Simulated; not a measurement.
**What NaVS3 in I4/mcm, a phase reached by a soft mode distorts into**

Which phase does NaVS3 in I4/mcm, a phase reached by a soft mode fall into along its unstable mode, and how much energy does it gain?

Calculated with an electronic-structure code; DFT PBEsol, scalar-relativistic, plane waves, PAW; PAW set soft_1.

The structure was built from a prototype and need not be the compound's stable phase.

### 1. Set-up

The structure is tetragonal, space group I4/mcm (No. 140). The conventional cell has a = 6.475 Å, b = 6.475 Å, c = 9.137 Å, α = 90.00°, β = 90.00°, γ = 90.00°. Nearest to Na lie 12 S at 3.23 to 3.24 Å. V has 6 S at 2.23 to 2.35 Å nearest. Nearest to S lie 2 V at 2.28 Å and 4 Na at 3.24 Å. Nearest to S lie 2 V at 2.23 to 2.35 Å and 4 Na at 3.23 Å. Farther neighbours and most contacts between anions are not listed.

### 2. Linear response at the zone centre

This phase was reached earlier by freezing in an unstable mode of a structure of higher symmetry and relaxing. Its zone-centre modes can show that it is still unstable.

input.yaml

```yaml
crystal:
  lattice:
    - [-3.2373044799, 3.2373044799, 4.5684121978]
    - [3.2373044799, -3.2373044799, 4.5684121978]
    - [3.2373044799, 3.2373044799, -4.5684121978]
  atoms:
    - { symbol: Na, position: [0.75, 0.75, 0.0] }
    - { symbol: Na, position: [0.25, 0.25, 0.0] }
    - { symbol: V, position: [0.0, 0.5, 0.5] }
    - { symbol: V, position: [0.5, 0.0, 0.5] }
    - { symbol: S, position: [0.75, 0.25, 0.5] }
    - { symbol: S, position: [0.25, 0.75, 0.5] }
    - { symbol: S, position: [0.7566718775, 0.2566718775, 0.013343755] }
    - { symbol: S, position: [0.2433281225, 0.7433281225, 0.986656245] }
    - { symbol: S, position: [0.2566718775, 0.2433281225, 0.5] }
    - { symbol: S, position: [0.7433281225, 0.7566718775, 0.5] }
kpoints:
  mp_grid: { grid: [8, 8, 8] }
hamiltonian:
  xc: pbesol
  pseudopotentials: { kind: paw, paw: { folder: soft_1 }, xc_functional: pbe }
scf:
  occupations: { method: methfessel_paxton, width: 0.2 }
output:
  eigenvalues: true
phonons:
  method: dfpt
```

The run is started by

```sh
$ dft run input.yaml --threads 8 --pin off --max-ram 16384MiB --backend cpu --events-out ev --progress --plain --runs-dir out
```

Numbers of over 12 decimals in the logs are rounded to 6 here.

What it wrote:

```text
Engine: dft, aarch64-unknown-linux-gnu
Pseudopotentials: kind: paw
Pseudopotential: Na, paw, valence charge 9, recommended cutoff 420 eV (normal), soft_1/Na.paw
Pseudopotential: V, paw, valence charge 13, recommended cutoff 420 eV (normal), soft_1/V.paw
Pseudopotential: S, paw, valence charge 6, recommended cutoff 420 eV (normal), soft_1/S.paw
Functional definition: PBEsol
  exchange = pbesol_x
  correlation = pbesol_c
Crystal: 10 atoms, lattice volume = 191.510 Å³
Basis set: ecut = 420 eV, 3719 PW (Γ), exchange–correlation on 96×96×96 points (8 copies of the dense FFT grid, shifted against one another)
Bands: 50, of which v1, the nominal top of the filled ones, is band 40 counted from 1 (39 counted from 0)
Symmetry: 16 space group operations
k-points: 260 of 512 (irreducible under 1 space group operation, time reversal used)
Non-local potential: Na, projectors of the file, l = 0: 3, l = 1: 2, l = 2: 1
Non-local potential: V, projectors of the file, l = 0: 3, l = 1: 2, l = 2: 3, l = 3: 1
Non-local potential: S, projectors of the file, l = 0: 2, l = 1: 2, l = 2: 1
PAW form: soft (Blöchl's): semilocal exchange-correlation on the pseudo side does not see the compensation charge
PAW frozen core: Na, regenerated for the run's functional, and the local potential with it (the file was generated under x = pbe(κ = 0.804, μ = 0.219515), c = pbe(β = 0.066725))
PAW frozen core: V, regenerated for the run's functional, and the local potential with it (the file was generated under x = pbe(κ = 0.804, μ = 0.219515), c = pbe(β = 0.066725))
PAW frozen core: S, regenerated for the run's functional, and the local potential with it (the file was generated under x = pbe(κ = 0.804, μ = 0.219515), c = pbe(β = 0.066725))
PAW one-centre angular grid: Na, 110 points (default); XC on 64 Gauss nodes
PAW one-centre angular grid: V, 590 points (default); XC on 64 Gauss nodes
PAW one-centre angular grid: S, 110 points (default); XC on 64 Gauss nodes
Initial density: superposition of atomic densities (chi_scale 0.1, normalization cell, long waves kept (reshape's long-wave potential 0.00 eV rms))
Initial wavefunctions: pseudopotential atomic-orbital guess
Functional: x = pbesol(κ = 0.804, μ = 0.123457), c = pbesol(β = 0.046)
SCF iter   1: F=—  HF=-14040.996227 eV  |F-HF|=—  |Δ(HF+E_count)|=         —  Δρ=9.47e-2  dr2=2.80e1  ethr=3.10e-3  ⟨swp⟩=8.1  Hψ=54109  notcnv=0
preconditioner: auto → Kerker (q_TF=auto, 2.359 Å⁻¹)  [metal: Δε(μ)=0.004 eV  Ē_g=6.427 eV  σ=0.200 eV  W_gap=0.02  n_scr=50 (ndim 8)  ℏωp=18.6 eV  f_vac=0.000  D(μ)=7.76/eV (n_scr^D=58)]
SCF iter   2: F=—  HF=-14039.096732 eV  |F-HF|=—  |Δ(HF+E_count)|=    1.90e0  S|Δr|=    0.00e0  Δρ=4.80e-2  dr2=8.11e0  ethr=3.10e-3  ⟨swp⟩=2.0  Hψ=25480  notcnv=0
SCF iter   3: F=—  HF=-14038.335135 eV  |F-HF|=—  |Δ(HF+E_count)|=   7.62e-1  S|Δr|=    0.00e0  Δρ=8.50e-3  dr2=2.51e-1  ethr=3.10e-3  ⟨swp⟩=2.8  Hψ=20499  notcnv=0
SCF iter   4: F=—  HF=-14038.324294 eV  |F-HF|=—  |Δ(HF+E_count)|=   1.08e-2  S|Δr|=    0.00e0  Δρ=2.18e-3  dr2=8.81e-3  ethr=3.14e-4  ⟨swp⟩=1.3  Hψ=15127  notcnv=0
SCF iter   5: F=—  HF=-14038.328280 eV  |F-HF|=—  |Δ(HF+E_count)|=   3.99e-3  S|Δr|=    0.00e0  Δρ=7.14e-4  dr2=1.46e-3  ethr=1.10e-5  ⟨swp⟩=2.1  Hψ=18309  notcnv=0
SCF iter   6: F=—  HF=-14038.328544 eV  |F-HF|=—  |Δ(HF+E_count)|=   2.64e-4  S|Δr|=    0.00e0  Δρ=1.89e-4  dr2=1.59e-4  ethr=1.82e-6  ⟨swp⟩=2.2  Hψ=18340  notcnv=0
SCF iter   7: F=—  HF=-14038.328522 eV  |F-HF|=—  |Δ(HF+E_count)|=   2.28e-5  S|Δr|=    0.00e0  Δρ=1.05e-4  dr2=2.96e-5  ethr=1.99e-7  ⟨swp⟩=2.0  Hψ=22153  notcnv=0
SCF iter   8: F=—  HF=-14038.328508 eV  |F-HF|=—  |Δ(HF+E_count)|=   1.42e-5  S|Δr|=    0.00e0  Δρ=5.57e-5  dr2=9.26e-6  ethr=3.70e-8  ⟨swp⟩=2.1  Hψ=22506  notcnv=0
SCF iter   9: F=—  HF=-14038.328509 eV  |F-HF|=—  |Δ(HF+E_count)|=   1.43e-6  S|Δr|=    0.00e0  Δρ=1.34e-5  dr2=6.50e-7  ethr=1.16e-8  ⟨swp⟩=2.0  Hψ=14965  notcnv=0
SCF iter  10: F=—  HF=-14038.328604 eV  |F-HF|=—  |Δ(HF+E_count)|=   9.53e-5  S|Δr|=    0.00e0  Δρ=2.64e-6  dr2=1.41e-8  ethr=8.13e-10  ⟨swp⟩=2.3  Hψ=18658  notcnv=0
SCF iter  11: F=—  HF=-14038.328604 eV  |F-HF|=—  |Δ(HF+E_count)|=   6.30e-9  S|Δr|=    0.00e0  Δρ=9.20e-7  dr2=1.24e-9  ethr=1.76e-11  ⟨swp⟩=2.0  Hψ=22501  notcnv=0
SCF iter  12: F=—  HF=-14038.328604 eV  |F-HF|=—  |Δ(HF+E_count)|=  4.47e-10  S|Δr|=    0.00e0  Δρ=2.79e-7  dr2=1.45e-10  ethr=1.55e-12  ⟨swp⟩=2.0  Hψ=22670  notcnv=0
SCF iter  13: F=-14038.328604 eV  HF=-14038.328604 eV  |F-HF|=0.00e0  |Δ(HF+E_count)|=  5.64e-11  S|Δr|=    0.00e0  Δρ=4.44e-8  dr2=3.51e-12  ethr=1.00e-12  ⟨swp⟩=6.6  Hψ=63171  notcnv=0
the search or the solves at the SCF's close seem to have found levels that the self-consistency loop had missed (the run counts 4). By its estimate they hold under 1e-12 electrons; where the run keeps them, the occupations were computed again with them
SCF 1 converged in 13 iterations: F = -14038.328604 eV  dr2 = 3.51e-12
  greatest PAW one-centre occupation: 1.000 electrons in one spin orbital (limit 2), on the V atom at site 3 (counted from 0), in its partial waves of l = 0
DFPT response loops at Γ: preconditioner auto → Kerker (q_TF=auto, 2.359 Å⁻¹) (partly filled bands, converged f_vac=0.001); β = 1.00, the filter's whole step (`scf.mixing.beta` (0.50) is not read by the response loops under this deck's `scf.mixing.preconditioner`; to damp them name `kerker` or `kerker_dos`, under which they read `scf.mixing.beta`, and type it under 1.00, their step now; both keys bind the ground state too); Broyden in place of MSR1
SCF converged after 13 iterations
Stability not checked: this state was not tested for a lower state beside it, because cold or Methfessel-Paxton smearing, or corrected tetrahedra, fill the levels in a way that the test cannot read (fill_not_monotonic; see scf.lower_state_search)
Free energy (F): -14038.328604 eV
Harris-Foulkes:  -14038.328604 eV  (|F-HF|=0.00e0)
Internal energy: -14038.357153 eV  (E = F + TS)
E sigma→0 (E₀):  -14038.335741 eV
Entropy (-TS):   0.028548 eV (2.855 meV/atom)
Fermi energy:    6.759282 eV
Step filling:    the computed levels leave a gap of 0.0221 eV = 0.1 smearing widths at the electron count; against every level under it full and every level over it empty, smearing changes F+E_penalty+E_count by +13.520 meV and its σ→0 estimate by +6.383 meV
--- Per-component energies (eV) ---
  E_band       = -934.464460
  E_kinetic    = 1452.320482
  E_local      = -6953.417563  (includes V_loc(G=0)·N_el)
  E_nonlocal   = 927.375229
  E_hartree    = 2596.985242
  E_xc         = -829.606795
  E_vxc        = -880.170062  (∫ρ·V_xc dr)
  E_paw        = -6316.705183  (= ΣΔE_a)
  E_vpaw       = -674.544880  (= ΣTr[D̂ρ^β])
  E_aug_tail   = 0.001992  (compensation charges beyond the density's cutoff)
  E_ewald      = -4916.090998
  E_core_change = 0.780443  (= ΣΔE_core)
  E_smearing   = 0.028548  (= −TS)
  E_closure    = 0.000000  (closes the sum)
  Σ components = -14038.328604   (vs F -14038.328604, Δ=0.00e0)
--- Band table (eV; the first three rows and the last of 260) ---
  k-point 0: bands = [... 36 lower, 5.7027, 6.4189, 6.4189, 6.4273, 7.1687, 7.1926, 7.2110, 7.2110, ... 6 higher]
  k-point 1: bands = [... 36 lower, 6.0007, 6.0082, 6.6128, 6.6763, 6.9595, 7.0210, 7.1940, 7.2053, ... 6 higher]
  k-point 2: bands = [... 36 lower, 6.0363, 6.0389, 6.1537, 6.1725, 7.1915, 7.2080, 7.2820, 7.2904, ... 6 higher]
  k-point 259: bands = [... 36 lower, 4.8954, 5.6893, 6.1295, 6.1295, 7.1952, 7.2013, 7.6644, 7.8573, ... 6 higher]
--- Phonons (Γ-DFPT): 8 representative perturbations + reference, on 260 of 512 k-points (Σ response iterations 25) ---
  k mesh reduced under 1 symmetry operation, with k and −k counted as one. Each operation leaves every solved perturbation unchanged. A smaller set is not used because it would not reduce the number of displacements times k-points to solve
  ASR residual: 1.067e-4 → 0.000e0 eV/Å²; symmetrization residual: 9.854e-6 eV/Å²
  ASR residual per site (eV/Å²): 7.77e-5 7.77e-5 2.77e-5 2.77e-5 1.07e-4 1.07e-4 6.51e-5 6.51e-5 6.51e-5 6.51e-5
  Γ frequencies (cm⁻¹): -94.89 -83.80 -83.80 -79.55 -75.92 -75.92 0.00 0.00 0.00 68.25 68.25 69.46 69.46 69.61 70.70 77.04 96.32 99.50 99.50 187.60 187.60 192.83 226.03 226.88 229.26 229.26 348.37 360.88 360.88 456.11
  non-analytic LO–TO correction: not included (Born effective charges unavailable; polar crystals: no LO–TO splitting at Γ)
```

The job ended after 5.2 min (8 threads of Arm Neoverse V2, shared host; peak memory 7.1 GiB; 40 min of CPU time).

The column dr2 measures how far the density is from self-consistency, as an energy; F and HF (Harris–Foulkes) agree once it is small.

This step gave:

```
volume per atom                                         : 19.15 Å³
gap on the k-mesh                                       : 0 eV
sum-rule residual before enforcement                    : 1.07e-4 eV/Å²
point group                                             : 4/mmm
highest optical mode at the zone centre (no LO-TO term) : 456.1 cm⁻¹
lowest optical zone-centre mode                         : -94.89 cm⁻¹
```

Patterns of degenerate modes are one choice out of their space. The modes at Γ (shares of kinetic energy by element, %) (negative means imaginary):

```csv
mode,frequency (cm⁻¹),symmetry,Na %,V %,S %
1,-94.9,A2u,1,62,37
2,-83.8,Eg,0,0,100
3,-83.8,Eg,0,0,100
4,-79.5,B1g,0,0,100
5,-75.9,Eu,2,64,34
6,-75.9,Eu,2,64,34
7,0.0,acoustic,14,30,57
8,0.0,acoustic,14,30,57
9,0.0,acoustic,14,30,57
10,68.2,Eg,99,0,1
11,68.2,Eg,99,0,1
12,69.5,Eu,84,1,15
13,69.5,Eu,84,1,15
14,69.6,A2g,99,0,1
15,70.7,A2u,85,1,14
16,77.0,B2g,0,0,100
17,96.3,B1u,0,1,99
18,99.5,Eu,0,1,99
19,99.5,Eu,0,1,99
20,187.6,Eu,0,90,10
21,187.6,Eu,0,90,10
22,192.8,B1u,0,99,1
23,226.0,A2g,1,0,99
24,226.9,A1g,0,0,100
25,229.3,Eg,1,0,99
26,229.3,Eg,1,0,99
27,348.4,A2u,0,7,93
28,360.9,Eu,0,15,85
29,360.9,Eu,0,15,85
30,456.1,B2g,0,0,100
```

Displacements in mode 1 (-94.9 cm⁻¹), the largest set to 1:
```
Na1  0.00  0.00 -0.23
Na2  0.00  0.00 -0.23
V3   0.00  0.00  1.00
V4   0.00  0.00  1.00
S5   0.00  0.00 -0.06
S6   0.00  0.00 -0.06
S7   0.00  0.00 -0.68
S8   0.00  0.00 -0.68
S9   0.00  0.00 -0.68
S10  0.00  0.00 -0.68
```

Displacements in mode 27 (348.4 cm⁻¹), the largest set to 1:
```
Na1  0.00  0.00  0.03
Na2  0.00  0.00  0.03
V3   0.00  0.00 -0.24
V4   0.00  0.00 -0.24
S5   0.00  0.00  1.00
S6   0.00  0.00  1.00
S7   0.00  0.00 -0.32
S8   0.00  0.00 -0.32
S9   0.00  0.00 -0.32
S10  0.00  0.00 -0.32
```

Before it was imposed, the acoustic sum rule was missed by 1.1e-4 eV/Å². Small misses are needed for a sound result but don't prove that mesh and cutoff are converged. The lowest optical mode is imaginary, 94.9i cm⁻¹, so the energy falls along it.

### 3. The mode frozen in, largest atomic shift 0 Å

The mode followed lies at Γ with frequency 94.9i cm⁻¹, the softest among the wavevectors solved. At small amplitude the distorted cell has space group no. 108 by a symmetry search on the positions. The undistorted cell that holds it gives the zero of energy on the same k mesh.

Changes to input.yaml since step 2:

```diff
@@ -24,4 +24,4 @@
 output:
+  forces: true
+  stress: true
   eigenvalues: true
-phonons:
-  method: dfpt
```

What it wrote:

```text
[...]
Crystal: 10 atoms, lattice volume = 191.510 Å³
Basis set: ecut = 420 eV, 3719 PW (Γ), exchange–correlation on 90×90×90 points (8 copies of the dense FFT grid, shifted against one another)
Bands: 50, of which v1, the nominal top of the filled ones, is band 40 counted from 1 (39 counted from 0)
Symmetry: 16 space group operations
[...]
k-points: 59 of 512
[...]
k-point 0: bands = [... 36 lower, 5.7027, 6.4189, 6.4189, 6.4273, 7.1687, 7.1925, 7.2110, 7.2110, ... 6 higher]
  k-point 1: bands = [... 36 lower, 6.0007, 6.0082, 6.6128, 6.6763, 6.9594, 7.0210, 7.1940, 7.2053, ... 6 higher]
  k-point 2: bands = [... 36 lower, 6.0362, 6.0388, 6.1537, 6.1725, 7.1914, 7.2079, 7.2819, 7.2904, ... 6 higher]
  k-point 58: bands = [... 36 lower, 4.8954, 5.6893, 6.1294, 6.1294, 7.1952, 7.2013, 7.6644, 7.8573, ... 6 higher]
[key lines of the parts left out:]
SCF converged after 10 iterations
Free energy (F): -14038.328604 eV
Fermi energy:    6.759247 eV
P = ⅓ Tr σ = -0.0005 GPa (-0.005 kbar)
```

The job ended after 4.9 s (8 threads; peak memory 0.97 GiB; 37 s of CPU time).

This step gave:

| Property | Result |
| --- | --- |
| pressure | -4.90e-4 GPa |
| energy from the undistorted cell | 0 meV/atom |

The run ends at a pressure of 0.00 GPa, with forces up to 5.3e-4 eV/Å.

### 4. The mode frozen in, largest atomic shift 0.22 Å

The atoms are moved along the unstable eigenvector, the largest shift by 0.22 Å, with the cell fixed.

input.yaml, the sections that differ from step 3:

```yaml
crystal:
  lattice:
    - [-3.2373044799, 3.2373044799, 4.5684121978]
    - [3.2373044799, -3.2373044799, 4.5684121978]
    - [3.2373044799, 3.2373044799, -4.5684121978]
  atoms:
    - { symbol: Na, position: [0.7554650392, 0.7554650392, 0.0] }
    - { symbol: Na, position: [0.2554650392, 0.2554650392, 0.0] }
    - { symbol: V, position: [-0.0240783877, 0.4759216123, 0.5] }
    - { symbol: V, position: [0.4759216123, -0.0240783877, 0.5] }
    - { symbol: S, position: [0.751409395, 0.251409395, 0.5] }
    - { symbol: S, position: [0.251409395, 0.751409395, 0.5] }
    - { symbol: S, position: [0.7731373172, 0.2731373172, 0.013343755] }
    - { symbol: S, position: [0.2597935622, 0.7597935622, 0.986656245] }
    - { symbol: S, position: [0.2731373172, 0.2597935622, 0.5] }
    - { symbol: S, position: [0.7597935622, 0.7731373172, 0.5] }
# kpoints, hamiltonian, scf, output: as in step 3
```

What it wrote:

```text
[...]
Crystal: 10 atoms, lattice volume = 191.510 Å³
Basis set: ecut = 420 eV, 3719 PW (Γ), exchange–correlation on 90×90×90 points (8 copies of the dense FFT grid, shifted against one another)
Bands: 50, of which v1, the nominal top of the filled ones, is band 40 counted from 1 (39 counted from 0)
Symmetry: 8 space group operations
[...]
k-points: 59 of 512 (time reversal used)
[...]
k-point 0: bands = [... 36 lower, 5.8964, 5.8964, 6.9334, 6.9334, 7.3688, 7.4526, 7.4526, 7.6229, ... 6 higher]
  k-point 1: bands = [... 36 lower, 5.9788, 6.5293, 6.5764, 6.7992, 6.9192, 7.1216, 7.4704, 7.6249, ... 6 higher]
  k-point 2: bands = [... 36 lower, 5.6044, 5.8640, 6.2188, 6.9008, 6.9357, 7.1910, 7.5422, 7.6758, ... 6 higher]
  k-point 58: bands = [... 36 lower, 4.7163, 5.9061, 6.2173, 6.2173, 7.3288, 7.5358, 7.6752, 7.7616, ... 6 higher]
[key lines of the parts left out:]
SCF converged after 10 iterations
Free energy (F): -14038.443779 eV
Fermi energy:    6.781525 eV
P = ⅓ Tr σ = 1.2286 GPa (12.286 kbar)
```

The job ended after 5.9 s (8 threads; peak memory 0.87 GiB).

Numbers from this step:

```
pressure                         : 1.229 GPa
energy from the undistorted cell : -11.02 meV/atom
```

The energy, extrapolated to zero smearing, is -11.02 meV/atom against the undistorted cell.

The run ends at a pressure of 1.23 GPa, with forces up to 0.44 eV/Å.

### 5. Energy along the mode, all amplitudes (two of the runs are shown above)

An imaginary frequency means negative curvature, so the energy should fall and then rise again as anharmonic terms take over.

Numbers from this step:

```yaml
depth_at_the_lowest_point_sampled: 11.02 meV/atom
largest_atomic_shift_at_that_point: 0.22 Å
```

Table of energy from the parent by largest atomic shift:

```csv
largest atomic shift (Å),energy from the parent (meV/atom)
0.000,0
0.040,-0.402
0.080,-1.45
0.140,-3.77
0.220,-11.0
0.320,0.57
0.450,155
```

Displacement at unit largest shift by atom:

```csv
atom,x (Å),y (Å),z (Å),size
Na1,0.00,0.00,0.23,0.23
Na2,0.00,0.00,0.23,0.23
V3,0.00,0.00,-1.00,1.00
V4,0.00,0.00,-1.00,1.00
S5,0.00,0.00,0.06,0.06
S6,0.00,0.00,0.06,0.06
S7,0.00,0.00,0.68,0.68
S8,0.00,0.00,0.68,0.68
S9,0.00,0.00,0.68,0.68
S10,0.00,0.00,0.68,0.68
```

The lowest of the steps tried is at 0.22 Å, 11.0 meV/atom below the parent; the bottom of the well need not coincide with a step.

(Continued in part 2 of 3.)

[Logs are printed without paths, hosts, clocks, repeated set-up lines and the standing remarks that a program may print on its own settings, such as how far it seeks lower states.]

[Hosts, paths, dates, database ids (printed as entryN), source tags and the programs' standing remarks are cut or masked in the printed files.]
